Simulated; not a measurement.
# Calculated records

```cif
data_hggeo2
_symmetry_space_group_name_H-M 'R-3m:H'
_symmetry_Int_Tables_number 166
_cell_length_a 2.9131
_cell_length_b 2.9131
_cell_length_c 25.0397
_cell_angle_alpha 90.000
_cell_angle_beta 90.000
_cell_angle_gamma 120.000
_cell_volume 184.02
loop_
_atom_site_label
_atom_site_type_symbol
_atom_site_symmetry_multiplicity
_atom_site_Wyckoff_symbol
_atom_site_fract_x
_atom_site_fract_y
_atom_site_fract_z
_atom_site_occupancy
Hg1 Hg 3 a 0.00000 0.00000 0.00000 1
Ge1 Ge 3 b 0.66667 0.33333 0.83333 1
O1 O 6 c 0.33333 0.66667 0.87203 1
_calc_subject 'HgGeO2 (invented, alpha-NaFeO2 type): runs on the way to band edges'
_calc_method 'DFT PBEsol, scalar-relativistic, plane waves, PAW'
_calc_program 'unnamed code'
_calc_settings_of_one_run 'cutoff 420 eV, 18×18×18 k-mesh, Gaussian occupations, smearing width 0.1 eV'
_calc_cost '4 runs, 3.1 min in all on 2 threads of Intel Xeon Platinum 8488C (Sapphire Rapids), shared host (the runs of this entry)'
_calc_notes 'The structure was built from a prototype and need not be the compound’s stable phase. The structure was built on a prototype and is not known to exist; its stability against other structures was not tested.'
_calc_volume_per_atom '15.3 Å³'
_calc_gap_on_the_k_mesh_of_the_ground_state '0 eV'
```

[Launcher and loader lines and one remark on files are left out of these logs.]

[Logs are printed without paths, hosts, clocks, repeated set-up lines and the standing remarks that a program may print on its own settings, such as how far it seeks lower states.]

[Hosts, paths, dates, database ids (printed as entryN), source tags and the programs' standing remarks are cut or masked in the printed files.]
